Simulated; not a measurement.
# Simulated STM of WSi2N4, 2 layers, AB, part 3 of 3

Wanted: filled- and empty-state images of WSi2N4, 2 layers, AB.

Plane-wave DFT, PBE-D4, built-in PAW (the session's first sound run).

So far. Step 2 (Relaxing the slab): The lattice constant a goes from 2.920 to 2.889 Å. Step 3 (Images and spectra): Over the biases and setpoints the corrugation runs from 0.0091 to 0.60 Å.

## Step 4: A changed input

Level of this step: plane-wave DFT, PBE-D4, built-in PAW; Tersoff-Hamann images.

A run with a changed input: it repeats the earlier run that gave the images with kpoints.mp_grid.grid from [24, 24, 1] to [6, 6, 1]; its output block differs too.

input.yaml reads:

```yaml
crystal:
  lattice:
    - [2.8890457747, 0.0, 0.0]
    - [-1.4445228874, 2.5019870336, 0.0]
    - [0.0, 0.0, 34.043216513]
  atoms:
    - { symbol: "N", position: [0.0, 0.0, 0.2496826349] }
    - { symbol: Si, position: [0.3333333333, 0.6666666667, 0.2650096522] }
    - { symbol: "N", position: [0.3333333333, 0.6666666667, 0.3164302286] }
    - { symbol: W, position: [0.0, 0.0, 0.3534970356] }
    - { symbol: "N", position: [0.3333333333, 0.6666666667, 0.3905627183] }
    - { symbol: Si, position: [0.3333333333, 0.6666666667, 0.4419736058] }
    - { symbol: "N", position: [0.0, 0.0, 0.4571713992] }
    - { symbol: "N", position: [0.3333333333, 0.6666666667, 0.5427997438] }
    - { symbol: Si, position: [0.6666666667, 0.3333333333, 0.5580326252] }
    - { symbol: "N", position: [0.6666666667, 0.3333333333, 0.6094402785] }
    - { symbol: W, position: [0.3333333333, 0.6666666667, 0.6465018004] }
    - { symbol: "N", position: [0.6666666667, 0.3333333333, 0.6835697622] }
    - { symbol: Si, position: [0.6666666667, 0.3333333333, 0.734990278] }
    - { symbol: "N", position: [0.3333333333, 0.6666666667, 0.7503173651] }
kpoints:
  mp_grid: { grid: [6, 6, 1] }
hamiltonian:
  xc: pbe
  dispersion: d4
scf:
  occupations: { method: fermi_dirac, width: 0.05 }
  convergence: { dr2_threshold: 1.0e-09 }
  n_extra_bands: 22
efield:
  axis: 3
  dipole_correction: true
  ramp_position: 0.97
  ramp_width: 0.06
output:
  band_densities: [{ e_range: [-1.5, 0] }, { e_range: [0, 1.5] }]
  write_potential: true
  write_density: true
  volumetric_format: npy
```

Started as:

```bash
dft run input.yaml --threads 2 --pin off --max-ram 3072MiB --backend cpu --events-out ev --progress --plain --runs-dir out
```

Numbers of over 12 decimals in the logs are rounded to 6 here.

The program printed:

```text
[...]
Crystal: 14 atoms, lattice volume = 246.076 Å³
Basis set: ecut = 420 eV, 4793 PW (Γ)
Bands: 64, of which v1, the nominal top of the filled ones, is band 42 counted from 1 (41 counted from 0)
Symmetry: 6 space group operations
[...]
k-points: 7 of 36 (time reversal used)
[...]
SCF iter   1: F=—  HF=-26401.928138 eV  |F-HF|=—  |Δ(HF+E_count)|=         —  Δρ=4.76e-3  dr2=6.24e-2  ethr=1.77e-3  p=0.001 e·Å  D=1.05e-3 V/Å  ΔV_dip=-0.04 eV  dr2_dipole=1.29e-4  V_vac-E_F(+/−)=4.03/4.07 eV  ⟨swp⟩=8.3  Hψ=2490  notcnv=0  defer=48
[...]
SCF iter  11: F=-26401.928748 eV  HF=-26401.928748 eV  |F-HF|=2.04e-10  |Δ(HF+E_count)|=   1.14e-9  Δρ=4.59e-7  dr2=5.03e-10  ethr=1.19e-12  p=0.006 e·Å  D=4.34e-3 V/Å  ΔV_dip=-0.15 eV  dr2_dipole=7.05e-13  V_vac-E_F(+/−)=4.07/4.22 eV  ⟨swp⟩=20.0  Hψ=2600  notcnv=0
SCF 1 converged in 11 iterations: F = -26401.928748 eV  dr2 = 5.03e-10
[...]
SCF converged after 11 iterations
Free energy (F): -26401.928748 eV
[...]
Internal energy: -26401.928748 eV  (E = F + TS)
E sigma→0 (E₀):  -26401.928748 eV
Fermi energy:    6.253507 eV
Dipole field:    D = 0.004343 V/Å  (p = 0.005906 e·Å, saw-weighted, corrected)
Work function:   Φ+ = 4.0745 eV   Φ− = 4.2223 eV
[...]
--- Band table (eV; the first three rows and the last of 7) ---
  k-point 0: bands = [... 38 lower, 2.6506, 2.8553, 5.0002, 5.1724, 8.1202, 8.1202, 8.2675, 8.2675, ... 18 higher]
  k-point 1: bands = [... 38 lower, 2.6204, 2.8770, 4.5090, 4.6565, 7.8187, 7.9921, 8.1479, 8.2955, ... 18 higher]
  k-point 2: bands = [... 38 lower, 2.6444, 2.6514, 3.7919, 3.9457, 7.8101, 7.9623, 8.3426, 8.4903, ... 18 higher]
  k-point 6: bands = [... 38 lower, 3.3637, 3.5094, 4.6848, 4.8314, 7.4544, 7.6029, 8.4697, 8.5964, ... 18 higher]
--- Band densities, each state counted as filled ---
  window                                       electrons  max residual (eV)  cut levels
  e_range: [-1.5, 0]                            0.222222             2.3e-6           0
  e_range: [0, 1.5]                             0.722222             4.9e-4           0
```

Wall time 3 s (2 threads of AMD EPYC 9R45, shared host); peak memory 0.6 GiB.

| quantity | this run | earlier run | difference |
| --- | --- | --- | --- |
| ionisation energy, upper face (eV) | 5.156 | 5.156 | -4.0e-5 |
| electron affinity, upper face (eV) | 2.928 | 2.928 | -1.7e-4 |
| dipole along the normal (e·Å) | 0.005906 | 0.005902 | 4.3e-6 |
| gap on the k-mesh (eV) | 2.228 | 2.227 | 1.3e-4 |
| decay constant at -1.5 V (Å⁻¹) | 1.144 | 1.167 | -0.024 |
| corrugation at -1.5 V, setpoint from 2.5 Å (Å) | 0.05023 | 0.08462 | -0.034 |
| decay constant at +1.5 V (Å⁻¹) | 1.487 | 1.398 | 0.089 |

What moves beyond 0.01 in its unit (for the dipole 0.5 % and 5e-5 e·Å, for corrugations under 0.1 Å a tenth of their size): decay constant at +1.5 V (+0.0891 Å⁻¹), corrugation at -1.5 V, setpoint from 2.5 Å (-0.0344 Å) and decay constant at -1.5 V (-0.0235 Å⁻¹).

The change shows in the results, which are not taken further.

## Step 5: The same run with other settings: efield.amplitude = -0.3

Another changed input: it repeats the earlier run that gave the images with efield.amplitude to -0.3; its output block differs too.

input.yaml, as its differences from that of step 4:

```diff
@@ -21,3 +21,3 @@
 kpoints:
-  mp_grid: { grid: [6, 6, 1] }
+  mp_grid: { grid: [24, 24, 1] }
 hamiltonian:
@@ -34,2 +34,3 @@
   ramp_width: 0.06
+  amplitude: -0.3
 output:
```

The program printed:

```text
[...]
Crystal: 14 atoms, lattice volume = 246.076 Å³
Basis set: ecut = 420 eV, 4793 PW (Γ)
Bands: 64, of which v1, the nominal top of the filled ones, is band 42 counted from 1 (41 counted from 0)
Symmetry: 6 space group operations
[...]
k-points: 61 of 576 (time reversal used)
[...]
SCF iter   1: F=—  HF=-26416.702922 eV  |F-HF|=—  |Δ(HF+E_count)|=         —  Δρ=1.39e-1  dr2=5.20e1  ethr=3.10e-3  p=-0.232 e·Å  D=-1.70e-1 V/Å  ΔV_dip=5.80 eV  dr2_dipole=1.98e-2  V_vac-E_F(+/−)=4.77/8.39 eV  ⟨swp⟩=8.1  Hψ=20650  notcnv=0  defer=350
[...]
SCF iter  15: F=-26401.963388 eV  HF=-26401.963388 eV  |F-HF|=9.09e-11  |Δ(HF+E_count)|=  5.24e-10  Δρ=2.49e-7  dr2=1.99e-10  ethr=1.19e-12  p=-0.181 e·Å  D=-1.33e-1 V/Å  ΔV_dip=4.53 eV  dr2_dipole=2.56e-11  V_vac-E_F(+/−)=1.60/6.49 eV  ⟨swp⟩=20.0  Hψ=24986  notcnv=0
SCF 1 converged in 15 iterations: F = -26401.963388 eV  dr2 = 1.99e-10
[...]
SCF converged after 15 iterations
Free energy (F): -26401.963388 eV
[...]
Internal energy: -26401.963388 eV  (E = F + TS)
E sigma→0 (E₀):  -26401.963388 eV
Fermi energy:    6.265361 eV
Dipole field:    D = -0.133048 V/Å  (p = -0.180932 e·Å, saw-weighted, corrected)
Work function:   not extracted (applied field tilts the vacuum); planar V_es + V_field profile in the machine report
[...]
--- Band table (eV; the first three rows and the last of 61) ---
  k-point 0: bands = [... 38 lower, 2.9830, 3.0538, 4.6786, 5.4931, 7.7835, 7.7835, 8.3361, 8.4355, ... 18 higher]
  k-point 1: bands = [... 38 lower, 2.9440, 3.1420, 4.6614, 5.4752, 7.6973, 7.7828, 8.3032, 8.4906, ... 18 higher]
  k-point 2: bands = [... 38 lower, 2.8332, 3.2108, 4.5861, 5.3988, 7.5654, 7.7825, 8.2149, 8.3996, ... 18 higher]
  k-point 60: bands = [... 38 lower, 3.0589, 3.8685, 4.3484, 5.1613, 7.1194, 7.9346, 8.1293, 8.9158, ... 18 higher]
--- Band densities, each state counted as filled ---
  window                                       electrons  max residual (eV)  cut levels
  e_range: [-1.5, 0]                            0.510417             3.8e-6           0
  e_range: [0, 1.5]                             1.986111             4.3e-4           0
```

Wall time 29 s (2 threads); peak memory 1.3 GiB.

Numbers from this step:

```
dipole along the normal                    : -0.1809 e·Å
decay constant at -1.5 V                   : 0.9167 Å⁻¹
decay constant at +1.5 V                   : 0.6272 Å⁻¹
corrugation at +1.5 V, setpoint from 2.5 Å : 0.2974 Å
```

Tip height over the top atom over a1 and a2. Constant current at the density 2.947e-09 e/Å^3, sample bias -1.5 V.

Values in Å, 12 rows by 16 columns, each cell a mean:
```
2.470 2.474 2.481 2.488 2.497 2.504 2.509 2.511 2.511 2.507 2.502 2.495 2.485 2.478 2.472 2.469
2.477 2.483 2.490 2.497 2.505 2.510 2.513 2.513 2.511 2.507 2.501 2.494 2.485 2.479 2.475 2.474
2.488 2.493 2.500 2.506 2.511 2.514 2.515 2.515 2.511 2.507 2.501 2.495 2.488 2.484 2.482 2.483
2.499 2.504 2.509 2.512 2.516 2.517 2.516 2.515 2.511 2.507 2.502 2.498 2.494 2.492 2.493 2.495
2.507 2.509 2.512 2.514 2.516 2.516 2.515 2.513 2.511 2.508 2.505 2.502 2.501 2.500 2.501 2.503
2.510 2.511 2.512 2.513 2.513 2.513 2.512 2.511 2.510 2.509 2.508 2.507 2.506 2.507 2.507 2.509
2.508 2.507 2.507 2.507 2.507 2.507 2.508 2.509 2.510 2.510 2.510 2.510 2.510 2.510 2.510 2.509
2.501 2.499 2.498 2.498 2.499 2.501 2.503 2.506 2.509 2.510 2.511 2.511 2.511 2.509 2.507 2.504
2.492 2.489 2.489 2.489 2.492 2.496 2.500 2.504 2.508 2.510 2.511 2.511 2.508 2.504 2.500 2.496
2.480 2.478 2.479 2.481 2.486 2.492 2.498 2.504 2.508 2.510 2.510 2.507 2.502 2.496 2.490 2.485
2.471 2.471 2.473 2.478 2.486 2.494 2.500 2.505 2.509 2.510 2.507 2.503 2.496 2.488 2.481 2.475
2.467 2.469 2.473 2.480 2.490 2.497 2.504 2.508 2.510 2.509 2.505 2.498 2.490 2.482 2.474 2.469
```
Columns: a1 from 0 to 0.95; rows upwards: a2 from 0 to 0.95.

| quantity | this run | earlier run | difference |
| --- | --- | --- | --- |
| dipole along the normal (e·Å) | -0.1809 | 0.005902 | -0.19 |
| decay constant at -1.5 V (Å⁻¹) | 0.9167 | 1.167 | -0.25 |
| corrugation at -1.5 V, setpoint from 2.5 Å (Å) | 0.05017 | 0.08462 | -0.034 |
| decay constant at +1.5 V (Å⁻¹) | 0.6272 | 1.398 | -0.77 |

The applied field differs between the two, so the dipoles differ in any case.

Besides the dipole, what moves beyond 0.01 in its unit (for the dipole 0.5 % and 5e-5 e·Å, for corrugations under 0.1 Å a tenth of their size): decay constant at +1.5 V (-0.771 Å⁻¹), decay constant at -1.5 V (-0.251 Å⁻¹) and corrugation at -1.5 V, setpoint from 2.5 Å (-0.0344 Å).

## Step 6: Summary of results

| Quantity | Value |
| --- | --- |
| ionisation energy, upper face | 5.16 eV |
| filled states, sample bias -1.5 V, setpoint the mean density at 2.5 Å | corrugation 0.085 Å, highest over N |
| filled states, sample bias -1.5 V, setpoint the mean density at 4 Å | corrugation 0.0091 Å, too flat to name a site |
| filled states, sample bias -2.5 V, setpoint the mean density at 2.5 Å | corrugation 0.39 Å, highest over N |
| filled states, sample bias -2.5 V, setpoint the mean density at 4 Å | corrugation 0.082 Å, highest over N |
| empty states, sample bias +1.5 V, setpoint the mean density at 4 Å | corrugation 0.60 Å, highest over Si |
| empty states, sample bias +2.5 V, setpoint the mean density at 2.5 Å | corrugation 0.22 Å, highest over Si |
| empty states, sample bias +2.5 V, setpoint the mean density at 4 Å | corrugation 0.027 Å, highest over Si |

The bright spots lie over N in the filled states and over Si in the empty states, with corrugations from 0.0091 to 0.60 Å. Between 3 and 5 Å the density falls as exp(−2κz) with κ from 0.81 to 1.40 Å⁻¹, so the current drops by a factor of 5.1 to 16 per ångström. Biases count from the Fermi level of the run, which lies in the gap, so windows that don't reach a band edge give no image. The Tersoff-Hamann model takes an s-wave tip and leaves out forces between tip and sample. Images nearer than 3 Å are at the edge of what it can describe. Spin-orbit coupling is left out, which matters for the bands of elements this heavy. The outer anions sit over the metal atoms, one of several polytypes of such layers and not the lowest for every compound.

[Logs are printed without paths, hosts, clocks, repeated set-up lines and the standing remarks that a program may print on its own settings, such as how far it seeks lower states.]

[Hosts, paths, dates, database ids (printed as entryN), source tags and the programs' standing remarks are cut or masked in the printed files.]
